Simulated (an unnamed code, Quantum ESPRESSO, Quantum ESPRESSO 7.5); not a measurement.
## Gate doping of 1T-HgBrI, 1 layer

Aim: where the induced charge goes and how the bands change when 1T-HgBrI, 1 layer is doped by a gate.

Program: Quantum ESPRESSO 7.5. Level of theory: plane-wave DFT, PBE, GBRV ultrasoft pseudopotentials (geometry by the unnamed code with PAW datasets; geometry under PBE). Results are calculated unless marked as measured.

## (1) Starting point

The cell holds 3 atoms: 1 I, 1 Hg and 1 Br. Cell: a = 3.576 Å, b = 3.576 Å, c = 25.047 Å, α = 90.0°, β = 90.0°, γ = 120.0°. It derives from HgBrI. Vacuum lies along c.

This sheet is a model structure: its symmetry is held, and its stability is not tested here.

## (2) Geometry from the unnamed code

The geometry comes first, from a plane-wave PAW code, so that the later runs on this slab share one structure.

Input file input.yaml:

```yaml
crystal:
  lattice:
    - [3.575914, 0.0, 0.0]
    - [-1.787957, 3.0968323657, 0.0]
    - [0.0, 0.0, 25.0467907685]
  atoms:
    - { symbol: I, position: [0.6666666667, 0.3333333333, 0.4391780209] }
    - { symbol: Hg, position: [0.0, 0.0, 0.506396214] }
    - { symbol: Br, position: [0.3333333333, 0.6666666667, 0.5608219791] }
kpoints:
  mp_grid: { grid: [12, 12, 1] }
hamiltonian:
  xc: pbe
scf:
  occupations: { method: fermi_dirac, width: 0.05 }
  convergence: { dr2_threshold: 1.0e-08 }
efield:
  axis: 3
  dipole_correction: true
  ramp_position: 0.97
  ramp_width: 0.04
relax:
  f_tol: 0.01
  cell: { fix: [c, alpha, beta] }
output:
  write_potential: true
  write_density: true
  volumetric_format: npy
```

Run with:

```bash
> dft run input.yaml --threads 4 --pin off --max-ram 8192MiB --backend cpu --events-out ev --progress --plain --runs-dir out
```

Numbers of over 12 decimals in the logs are rounded to 6 here.

Output:

```text
Warning: relax.cell: scf.convergence.dr2_threshold = 1e-8 eV is looser than the 3e-10 eV advised for a relaxation that steers and ends on the stress (1e-10 eV for each atom of the cell: 3). What an SCF threshold leaves in a stress goes as its square root, and in the free energy as the threshold itself, and one threshold admits the most on a small cell: [figures from the program's tests cut] Set scf.convergence.dr2_threshold to 3e-10 eV or tighter. The threshold is an SCF's pass mark: one that does not reach it within its budget of iterations ends unconverged, or closes short of it on a stop that the run arms, and scf.convergence.dr2_threshold's page says what that costs each kind of run
Engine: dft, aarch64-unknown-linux-gnu
Pseudopotentials: kind: paw
Pseudopotential: I, paw, valence charge 17, recommended cutoff 420 eV (normal), I.paw
Pseudopotential: Hg, paw, valence charge 20, recommended cutoff 420 eV (normal), Hg.paw
Pseudopotential: Br, paw, valence charge 7, recommended cutoff 420 eV (normal), Br.paw
Functional definition: PBE
  parameter kappa = 0.804
  parameter beta = 0.066725
  exchange = pbe_x(kappa = kappa, mu = beta*pi^2/3)
  correlation = pbe_c(beta = beta)
Crystal: 3 atoms, lattice volume = 277.368 Å³
Basis set: ecut = 420 eV, 5345 PW (Γ), exchange–correlation on 48×48×360 points (8 copies of the dense FFT grid, shifted against one another)
Bands: 27, of which v1, the nominal top of the filled ones, is band 22 counted from 1 (21 counted from 0)
Symmetry: 6 space group operations
Space group: P3m1 (ITA 156), of the structure as read, at distance tolerance 6.5e-5 Å
k-points: 19 of 144 (time reversal used)
Non-local potential: I, projectors of the file, l = 0: 2, l = 1: 2, l = 2: 2, l = 3: 2
Non-local potential: Hg, projectors of the file, l = 0: 3, l = 1: 2, l = 2: 2, l = 3: 1
Non-local potential: Br, projectors of the file, l = 0: 2, l = 1: 2, l = 2: 2
PAW form: soft (Blöchl's): semilocal exchange-correlation on the pseudo side does not see the compensation charge
PAW one-centre angular grid: I, 590 points (default); XC on 64 Gauss nodes
PAW one-centre angular grid: Hg, 590 points (default); XC on 64 Gauss nodes
PAW one-centre angular grid: Br, 110 points (default); XC on 64 Gauss nodes
Initial density: superposition of atomic densities (neutral atoms: chi_scale 0, normalization atom), corrected by the library's trained network
Initial wavefunctions: pseudopotential atomic-orbital guess
Functional: x = pbe(κ = 0.804, μ = 0.219515), c = pbe(β = 0.066725)
SCF iter   1: F=—  HF=-24107.272649 eV  |F-HF|=—  |Δ(HF+E_count)|=         —  Δρ=1.20e-3  dr2=7.91e-3  ethr=1.77e-3  p=0.010 e·Å  D=6.77e-3 V/Å  ΔV_dip=-0.17 eV  dr2_dipole=3.94e-4  V_vac-E_F(+/−)=3.80/3.97 eV  ⟨swp⟩=14.8  Hψ=3760  notcnv=0
efield: sawtooth ramp at fractional position 0.9700 (set: `efield.ramp_position`, or a place that a band, a saddle search or an elastic batch's reference lends), width 0.0400; the density the first Hamiltonian is built on has a dipole p = 0.010 e·Å; the dipole correction subtracts the counter field D = 6.77e-3 V/Å, which shifts the + side's vacuum level by -0.17 eV against the − side's; the planar-averaged density in the ramp window peaks in size at 5.0e-6 e/Å³
preconditioner: auto → none  [insulator: Δε(μ)=1.092 eV  Ē_g=12.122 eV  σ=0.050 eV  W_gap=1.00  n_scr=16 (ndim 8)  ℏωp=11.4 eV  f_vac=0.728  D(μ)=0.00/eV (n_scr^D=0)  ε∞_Penn≈1.9]
SCF iter   2: F=—  HF=-24107.278207 eV  |F-HF|=—  |Δ(HF+E_count)|=   5.56e-3  Δρ=9.69e-4  dr2=2.55e-2  ethr=1.80e-5  p=0.028 e·Å  D=1.81e-2 V/Å  ΔV_dip=-0.45 eV  dr2_dipole=6.06e-3  V_vac-E_F(+/−)=3.64/4.09 eV  ⟨swp⟩=3.8  Hψ=1488  notcnv=0  defer=12
SCF iter   3: F=—  HF=-24107.274849 eV  |F-HF|=—  |Δ(HF+E_count)|=   3.36e-3  Δρ=4.72e-4  dr2=4.03e-3  ethr=1.80e-5  p=0.002 e·Å  D=1.16e-3 V/Å  ΔV_dip=-0.03 eV  dr2_dipole=8.57e-4  V_vac-E_F(+/−)=3.88/3.90 eV  ⟨swp⟩=3.7  Hψ=1089  notcnv=0  defer=12
SCF iter   4: F=—  HF=-24107.274413 eV  |F-HF|=—  |Δ(HF+E_count)|=   4.35e-4  Δρ=1.99e-4  dr2=2.56e-4  ethr=9.15e-6  p=0.007 e·Å  D=4.71e-3 V/Å  ΔV_dip=-0.12 eV  dr2_dipole=2.95e-5  V_vac-E_F(+/−)=3.82/3.94 eV  ⟨swp⟩=2.2  Hψ=613  notcnv=0  defer=12
SCF iter   5: F=—  HF=-24107.274467 eV  |F-HF|=—  |Δ(HF+E_count)|=   5.43e-5  Δρ=6.95e-5  dr2=2.27e-5  ethr=5.81e-7  p=0.008 e·Å  D=4.93e-3 V/Å  ΔV_dip=-0.12 eV  dr2_dipole=3.37e-7  V_vac-E_F(+/−)=3.83/3.95 eV  ⟨swp⟩=2.6  Hψ=916  notcnv=0  defer=12
SCF iter   6: F=—  HF=-24107.274488 eV  |F-HF|=—  |Δ(HF+E_count)|=   2.06e-5  Δρ=2.39e-5  dr2=1.60e-6  ethr=5.16e-8  p=0.008 e·Å  D=4.97e-3 V/Å  ΔV_dip=-0.12 eV  dr2_dipole=1.25e-7  V_vac-E_F(+/−)=3.83/3.95 eV  ⟨swp⟩=2.1  Hψ=710  notcnv=0  defer=12
SCF iter   7: F=—  HF=-24107.274511 eV  |F-HF|=—  |Δ(HF+E_count)|=   2.33e-5  Δρ=8.29e-6  dr2=1.29e-7  ethr=3.63e-9  p=0.008 e·Å  D=4.90e-3 V/Å  ΔV_dip=-0.12 eV  dr2_dipole=7.01e-10  V_vac-E_F(+/−)=3.83/3.95 eV  ⟨swp⟩=3.0  Hψ=1070  notcnv=0  defer=12
SCF iter   8: F=—  HF=-24107.274512 eV  |F-HF|=—  |Δ(HF+E_count)|=   2.23e-7  Δρ=2.95e-6  dr2=1.68e-8  ethr=2.93e-10  p=0.007 e·Å  D=4.89e-3 V/Å  ΔV_dip=-0.12 eV  dr2_dipole=8.15e-10  V_vac-E_F(+/−)=3.83/3.95 eV  ⟨swp⟩=2.1  Hψ=755  notcnv=0  defer=12
SCF iter   9: F=-24107.274512 eV  HF=-24107.274512 eV  |F-HF|=2.72e-9  |Δ(HF+E_count)|=   1.77e-8  Δρ=5.81e-7  dr2=5.83e-10  ethr=2.27e-11  p=0.007 e·Å  D=4.89e-3 V/Å  ΔV_dip=-0.12 eV  dr2_dipole=6.49e-13  V_vac-E_F(+/−)=3.83/3.95 eV  ⟨swp⟩=10.3  Hψ=3595  notcnv=0
SCF 1 converged in 9 iterations: F = -24107.274512 eV  dr2 = 5.83e-10
  greatest PAW one-centre occupation: 1.000 electrons in one spin orbital (limit 2), on the Hg atom at site 1 (counted from 0), in its partial waves of l = 0
relax step   1: F+E_penalty+E_count = -24107.27451155 eV  Δ(F+E_penalty+E_count) = +0.000e0 eV  max|allowed force component| = 5.333e0 eV/Å  Δτ_max = 0.0000 Å  P = +10.162 GPa  Ω = 277.368 Å³  fix = [c, alpha, beta]  reactions: c +8.726 GPa  (9 SCF iters, accepted)
Crystal: 3 atoms, lattice volume = 287.600 Å³
Basis set: ecut = 420 eV, 5543 PW (Γ), exchange–correlation on 48×48×360 points (8 copies of the dense FFT grid, shifted against one another)
Initial density: handed on by an earlier stage of this run
Initial wavefunctions: those handed on with the density
iter 1 solved again at ethr=5.67e-5 eV; its pass at ethr=3.10e-3 eV (dr2=2.49e-2 eV) is discarded
[...]
relax step  11: F+E_penalty+E_count = -24110.50189574 eV  Δ(F+E_penalty+E_count) = -3.805e-3 eV  max|allowed force component| = 1.720e-3 eV/Å  Δτ_max = 0.0240 Å  P = +0.009 GPa  Ω = 394.901 Å³  energy of the carried Pulay correction = -7.550e-4 eV  fix = [c, alpha, beta]  reactions: c +0.003 GPa  (7 SCF iters, accepted)
iter 1 solved again at ethr=2.95e-6 eV; its pass at ethr=3.10e-3 eV (dr2=1.30e-3 eV) is discarded
SCF iter   1: F=—  HF=-24110.487890 eV  |F-HF|=—  |Δ(HF+E_count)|=         —  Δρ=3.06e-4  dr2=1.11e-5  ethr=2.95e-6  p=-0.043 e·Å  D=-1.95e-2 V/Å  ΔV_dip=0.49 eV  dr2_dipole=9.54e-8  V_vac-E_F(+/−)=5.82/5.33 eV  ⟨swp⟩=3.9  Hψ=4795  notcnv=0
efield: sawtooth ramp at fractional position 0.9700 (set: `efield.ramp_position`, or a place that a band, a saddle search or an elastic batch's reference lends), width 0.0400; the density the first Hamiltonian is built on has a dipole p = -0.043 e·Å; the dipole correction subtracts the counter field D = -1.95e-2 V/Å, which shifts the + side's vacuum level by +0.49 eV against the − side's; the planar-averaged density in the ramp window peaks in size at 6.5e-6 e/Å³
eigensolver tolerance schedule: the retry pair's looser diagonalisation over-reported the residual by 115.86 of it (diagonalisation noise at 0.12 of the residual, at the tolerance the schedule requests for it); recorded, not acted on — ethr = c·dr2/N_el stays at c = 1.0e-1
preconditioner: auto → Resta (q_TF=auto, 1.893 Å⁻¹)  ε∞=1.8  [insulator: Δε(μ)=1.646 eV  Ē_g=10.455 eV  σ=0.050 eV  W_gap=1.00  n_scr=56 (ndim 8)  ℏωp=9.5 eV  f_vac=0.727  D(μ)=0.00/eV (n_scr^D=0)  ε∞_Penn≈1.8  vacuum switching on, ρ_ref=7.9e-3 e/Å³]
SCF iter   2: F=—  HF=-24110.497646 eV  |F-HF|=—  |Δ(HF+E_count)|=   9.76e-3  Δρ=1.53e-4  dr2=2.48e-6  ethr=2.52e-8  p=-0.042 e·Å  D=-1.94e-2 V/Å  ΔV_dip=0.49 eV  dr2_dipole=2.29e-8  V_vac-E_F(+/−)=5.82/5.34 eV  ⟨swp⟩=3.1  Hψ=1055  notcnv=0
SCF iter   3: F=—  HF=-24110.501980 eV  |F-HF|=—  |Δ(HF+E_count)|=   4.33e-3  Δρ=3.93e-5  dr2=8.84e-7  ethr=5.64e-9  p=-0.043 e·Å  D=-1.95e-2 V/Å  ΔV_dip=0.49 eV  dr2_dipole=4.50e-8  V_vac-E_F(+/−)=5.82/5.33 eV  ⟨swp⟩=3.1  Hψ=947  notcnv=0
SCF iter   4: F=—  HF=-24110.502466 eV  |F-HF|=—  |Δ(HF+E_count)|=   4.86e-4  Δρ=1.16e-5  dr2=1.10e-6  ethr=2.01e-9  p=-0.042 e·Å  D=-1.94e-2 V/Å  ΔV_dip=0.49 eV  dr2_dipole=2.62e-7  V_vac-E_F(+/−)=5.82/5.33 eV  ⟨swp⟩=2.4  Hψ=829  notcnv=0
SCF iter   5: F=—  HF=-24110.502518 eV  |F-HF|=—  |Δ(HF+E_count)|=   5.17e-5  Δρ=3.80e-6  dr2=7.43e-8  ethr=2.01e-9  p=-0.043 e·Å  D=-1.95e-2 V/Å  ΔV_dip=0.49 eV  dr2_dipole=8.77e-9  V_vac-E_F(+/−)=5.82/5.33 eV  ⟨swp⟩=2.0  Hψ=595  notcnv=0
iter 6 met the thresholds in force, and the SCF goes on: an eigenvalue changes by 35.66 meV, over its tolerance of 3.16 meV (output.eigenvalues, Limitations)
SCF iter   6: F=-24110.502529 eV  HF=-24110.502527 eV  |F-HF|=1.37e-6  |Δ(HF+E_count)|=   9.59e-6  Δρ=1.05e-6  dr2=3.84e-9  ethr=2.27e-11  p=-0.043 e·Å  D=-1.95e-2 V/Å  ΔV_dip=0.49 eV  dr2_dipole=7.82e-11  V_vac-E_F(+/−)=5.82/5.33 eV  ⟨swp⟩=16.2  Hψ=4100  notcnv=0
SCF iter   7: F=-24110.502529 eV  HF=-24110.502529 eV  |F-HF|=2.41e-8  |Δ(HF+E_count)|=   1.34e-6  Δρ=2.50e-7  dr2=2.69e-10  ethr=8.73e-12  p=-0.043 e·Å  D=-1.95e-2 V/Å  ΔV_dip=0.49 eV  dr2_dipole=4.88e-12  V_vac-E_F(+/−)=5.82/5.33 eV  ⟨swp⟩=10.1  Hψ=3425  notcnv=0
SCF 12 converged in 7 iterations: F = -24110.502529 eV  dr2 = 2.69e-10
relax step  12: F+E_penalty+E_count = -24110.50252864 eV  Δ(F+E_penalty+E_count) = -6.329e-4 eV  max|allowed force component| = 1.669e-3 eV/Å  Δτ_max = 0.0000 Å  P = +0.007 GPa  Ω = 394.901 Å³  fix = [c, alpha, beta]  reactions: c +0.001 GPa  stress off target by 9.26e-3 GPa on what of the cell is left free  SCF on the basis re-selected at this cell (its energy is not comparable with the rows above)  (7 SCF iters)
basis re-selected at this cell: Δ(F+E_penalty+E_count) = -6.329e-4 eV, ΔP = -0.002 GPa vs the last step (what re-selecting the basis moved, of the pressure what is left beyond the Pulay correction that the steps carried, after the strain that the cell walked since its last selection, with what the two solves' SCF thresholds leave and, on support functions, any second-order correction that the steps lacked; it is no m [...]
WARN: The output density's exchange-correlation potential varies sharply where the density is thin. Do not read a vacuum level from v_tot or v_xc, or from such a field of the output density. On a cell that repeats whose density bears no net charge and no dipole along the vacuum's axis use v_es (v_loc + v_h of the components); under efield.dipole_correction with no amplitude use v_es + v_field, which holds any externa [...]
SCF converged after 7 iterations
an eigenvalue changed by more than its tolerance at an iteration that met the thresholds in force, so the SCF went on 1 time: the last check found none over its tolerance
Free energy (F): -24110.502529 eV
Harris-Foulkes:  -24110.502529 eV  (|F-HF|=2.41e-8)
Internal energy: -24110.502529 eV  (E = F + TS)
E sigma→0 (E₀):  -24110.502529 eV
Entropy (-TS):   -0.000000 eV (-0.000 meV/atom)
Fermi energy:    -2.505261 eV
Dipole field:    D = -0.019504 V/Å  (p = -0.042565 e·Å, saw-weighted, corrected)
Work function:   Φ+ = 5.8219 eV   Φ− = 5.3334 eV
Levels:          The Fermi level and band energies are counted from a zero that moves with the ramp; work functions are not
--- Per-component energies (eV) ---
  E_band       = -1312.553783
  E_kinetic    = 922.312437
  E_local      = -36742.742769  (includes V_loc(G=0)·N_el)
  E_nonlocal   = 53.543737
  E_hartree    = 17906.602269
  E_xc         = -610.166175
  E_vxc        = -490.718553  (∫ρ·V_xc dr)
  E_paw        = -17007.139817  (= ΣΔE_a)
  E_vpaw       = -868.104281  (= ΣTr[D̂ρ^β])
  E_aug_tail   = 0.000938  (compensation charges beyond the density's cutoff)
  E_efield     = 0.000415  (sawtooth field / dipole correction)
  E_vefield    = -0.049363  (∫n·V_field dr)
  E_ewald      = 11367.086436
  E_smearing   = -0.000000  (= −TS)
  E_closure    = -0.000000  (closes the sum)
  Σ components = -24110.502529   (vs F -24110.502529, Δ=0.00e0)
--- Forces (eV/Å), atoms counted from 1 ---
  atom   1  I     -0.00000000    -0.00000000    -0.00036543
  atom   2  Hg    -0.00000000    -0.00000000    -0.00130368
  atom   3  Br     0.00000000     0.00000000     0.00166836
  max |Σ_I F_I| component: 7.46e-7 eV/Å
--- Stress (GPa, compression-positive) ---
        0.009263       0.000000       0.000000
        0.000000       0.009263       0.000000
        0.000000       0.000000       0.001244
  P = ⅓ Tr σ = 0.0066 GPa (0.066 kbar)
--- Band table (eV; the first three rows and the last of 19) ---
  k-point 0: bands = [... 18 lower, -4.3099, -4.3099, -3.3330, -3.3330, -1.6709, 1.2119, 2.4563, 2.9439, ... 1 higher]
  k-point 1: bands = [... 18 lower, -4.3873, -4.3521, -3.5592, -3.3633, -1.5100, 1.4631, 2.4367, 2.8883, ... 1 higher]
  k-point 2: bands = [... 18 lower, -4.4745, -4.3415, -4.0061, -3.4325, -1.2519, 1.8232, 2.4574, 2.9886, ... 1 higher]
  k-point 18: bands = [... 18 lower, -5.5820, -5.4168, -4.0920, -3.8241, -1.1922, 2.7874, 3.3287, 4.2296, ... 1 higher]
--- Relaxed structure (10 steps of the walk, 10 accepted, 2 SCFs on fresh bases) ---
  F+E_penalty+E_count = -24110.50252864 eV   max|allowed force component| = 1.669e-3 eV/Å   (the final SCF, on the basis selected at the relaxed cell)
  cell:  # Å, volume = 394.9006 Å³
    - [4.266802, 5.113601771128546e-17, 0]
    - [-2.133401, 3.695159, 0]
    - [0, 0, 25.0467907685]
  atoms:
    - { symbol: I, position: [0.666667, 0.333333, 0.434598] }
    - { symbol: Hg, position: [0, 0, 0.505115] }
    - { symbol: Br, position: [0.333333, 0.666667, 0.566683] }
```

The job ended after 39 s (4 threads of Arm Neoverse V2, shared host; peak memory 0.76 GiB).

Step by step:

```
step  energy less that of the first step (eV)  largest force component (eV/Å)  pressure (GPa)  volume (Å³)
   1                                   0.0000                          5.3334           10.16       277.37
   2                                  -1.8227                          2.4401            5.25       287.60
   3                                  -2.7074                          0.9738            2.38       316.43
   4                                  -3.0664                          0.3220            0.91       346.25
   5                                  -3.1626                          0.0853            0.08       373.77
   6                                  -3.1636                          0.0411           -0.01       376.07
   7                                  -3.1638                          0.0161           -0.01       375.83
   8                                  -3.1638                          0.0034           -0.02       375.77
  9*                                  -3.2082                          0.0044            0.22       375.77
  10                                  -3.2236                          0.0055            0.09       386.35
  11                                  -3.2274                          0.0017            0.01       394.90
 12*                                  -3.2280                          0.0017            0.01       394.90
```

Relaxation steps marked * repeat the geometry before them on a plane-wave basis chosen anew for their cell, so energy and pressure can jump there.

| cell as run | before | after | change |
| --- | --- | --- | --- |
| a (Å) | 3.576 | 4.267 | +19.3 % |
| b (Å) | 3.576 | 4.267 | +19.3 % |

The atoms that moved most (Å, along periodic axes as changes of fractional coordinates times the final cell, across vacuum about the mean position):

```csv
atom,dx,dy,dz,length
Br3,0.000,0.000,0.147,0.147
I1,0.000,0.000,-0.115,0.115
Hg2,0.000,0.000,-0.032,0.032
```

The relaxed structure:

```xyz
3
Lattice="4.2668 0.0000 0.0000 -2.1334 3.6952 0.0000 0.0000 0.0000 25.0468" Properties=species:S:1:pos:R:3
I     2.1334    1.2317   10.8853
Hg    0.0000    0.0000   12.6515
Br    0.0000    2.4634   14.1936
```

This step gave:

- free energy: -24110.5025 eV
- Fermi energy: -2.505 eV
- gap by band count: 1.647 eV
- symmetry operations: 6
- dipole along the normal: -0.04257 e·Å
- vacuum level at the upper face over a Fermi level inside the gap: 5.822 eV
- vacuum level at the lower face over a Fermi level inside the gap: 5.333 eV

[end of part 1 of 8]

[Logs are printed without paths, hosts, clocks, repeated set-up lines and the standing remarks that a program may print on its own settings, such as how far it seeks lower states.]

[Hosts, paths, dates, database ids (printed as entryN), source tags and the programs' standing remarks are cut or masked in the printed files.]

[Maps of the electrostatic potential energy from the unnamed code leave out the sawtooth potential of an applied field or a dipole correction, so their vacuum need not be flat; planar profiles and work functions include it.]
